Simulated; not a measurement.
LaCuB in the AlB2 type, space group P-6m2: resistivity against temperature.

Computed with an electronic-structure code: DFT PBE, scalar-relativistic, plane waves, PAW. Settings: cutoff 420 eV, 6×6×6 k-mesh, Methfessel-Paxton occupations, smearing width 0.2 eV, 12×12×8 scattering mesh, 3×3×2 q-mesh. The resistivity is not converged: the component that moves most changes by 24 % between the two finest meshes at 300 K. The structure is a hand-built model.

The structure was built from a prototype and need not be the compound's stable phase.

Phonon-limited, linearised Boltzmann equation on a 12x12x8 mesh. Table of resistivity by temperature; values in μΩ cm:

```csv
temperature (K),along x,along z
20,0.109,0.467
50,1.73,6.17
77,4.19,14.2
100,6.72,22.2
150,13.0,41.3
200,19.5,60.7
300,32.6,97.8
400,45.4,132
600,70.9,195
800,97.0,251
```

What does this show?

The resistivity is 32.6 μΩ cm at 300 K (along x), going as T^1.1 above 200 K; 97.8 μΩ cm at 300 K (along z), going as T^1.0 above 200 K. Above the Debye range the phonon population grows as T, and so does the scattering: the resistivity is close to linear in T.

Measured cost: 4.2 min on 4 threads of Intel Xeon 6975P-C (Granite Rapids), shared host (DFPT phonons and electron-phonon coupling, PBE, LaCuB, 3 atoms, k-mesh 6×6×6, cutoff 420 eV, q-mesh 3×3×2, dense mesh 12×12×8).

[Logs are printed without paths, hosts, clocks, repeated set-up lines and the standing remarks that a program may print on its own settings, such as how far it seeks lower states.]

[Hosts, paths, dates, database ids (printed as entryN), source tags and the programs' standing remarks are cut or masked in the printed files.]
